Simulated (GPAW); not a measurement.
# 2H-CrOSe monolayer: dipole along the normal against field, fitted and tested on a withheld row

System: 2H-CrOSe monolayer, 1 Se, 1 Cr and 1 O in the cell. Cell as run: a = 2.921, b = 2.921, c = 18.732 Å, angles 90.0, 90.0, 120.0°, 3 atoms. From the study “Screening of a field by 2H-CrOSe monolayer”.

Method: GPAW, PAW setups; layer in a repeated cell with vacuum, relaxation of atoms and in-plane cell; induced dipole against applied field (GPAW 26.7.0). Settings shared by all rows: cutoff 500 eV. The relaxation of atoms and cell ran in a fully periodic cell without the dipole layer, so the atoms of this polar layer felt a small spurious field. The runs had no spin polarisation, so a magnetic state, which thin layers of d-metal atoms can have, wasn't tested. The layer's cell and atoms come from the relaxation; spin-orbit coupling and temperature are left out.

Computed values, one withheld:

```csv
field (V/Å),dipole along the normal (e·Å)
-0.2,?
-0.1,-0.12960
-0.05,-0.12039
0,-0.11095
0.05,-0.10195
0.1,-0.09272
0.2,-0.07423
0.3,-0.05570
```

**Question.** Choose a law, fit it, and give the withheld dipole along the normal (field = -0.2 V/Å).

**Law.** In a weak field the induced dipole is proportional to the field, so the points should lie on a straight line whose intercept is the permanent dipole. In symbols, p = c0 + c1 F, with dipole along the normal in e·Å.

**Fit.** Least squares on 7 rows: the means are 0.0714286 for F and -0.0979343 for the value; the sums about the means are Sxx = 0.119286 and Sxy = 0.0220211. So c1 = Sxy/Sxx = 0.184608 and c0 = -0.0979343 − c1 × 0.0714286 = -0.111121.

```
field (V/Å)  computed        fit  computed − fit
       -0.1  -0.12960  -0.129582       -0.000018
      -0.05  -0.12039  -0.120351       -0.000039
          0  -0.11095  -0.111121        0.000171
       0.05  -0.10195  -0.101891       -0.000059
        0.1  -0.09272  -0.092660       -0.000060
        0.2  -0.07423  -0.074199       -0.000031
        0.3  -0.05570  -0.055739        0.000039
```

The slope, 0.185 e Å²/V, is the response of the cell; times 14.40 eV Å it is a polarisability volume α of 2.66 Å³. Over the cell's area of 7.391 Å², 4πα/A = 4.52 Å, which in a slab model is d (1 − 1/ε).

**Prediction.** At field = -0.2 V/Å the law predicts -0.148043 e·Å. The computed value is -0.14801 e·Å, 0.000033 above the prediction (under 0.1 % of it). The row lies beyond the fitted rows, so this is an extrapolation. The miss is smaller than the rms residual of the fit, 0.000076.

Measured cost of this study's runs, whether or not they are used above (GPAW, whole script, PBE, CrSeO, 3 atoms, k-mesh 12×12, cutoff 500 eV): 8 runs, 33 s to 2 min each, on 1 thread of Intel Xeon Platinum 8259CL at 2.50GHz (Skylake/Cascade Lake), shared host.

[Logs are printed without paths, hosts, clocks, repeated set-up lines and the standing remarks that a program may print on its own settings, such as how far it seeks lower states.]

[Hosts, paths, dates, database ids (printed as entryN), source tags and the programs' standing remarks are cut or masked in the printed files.]
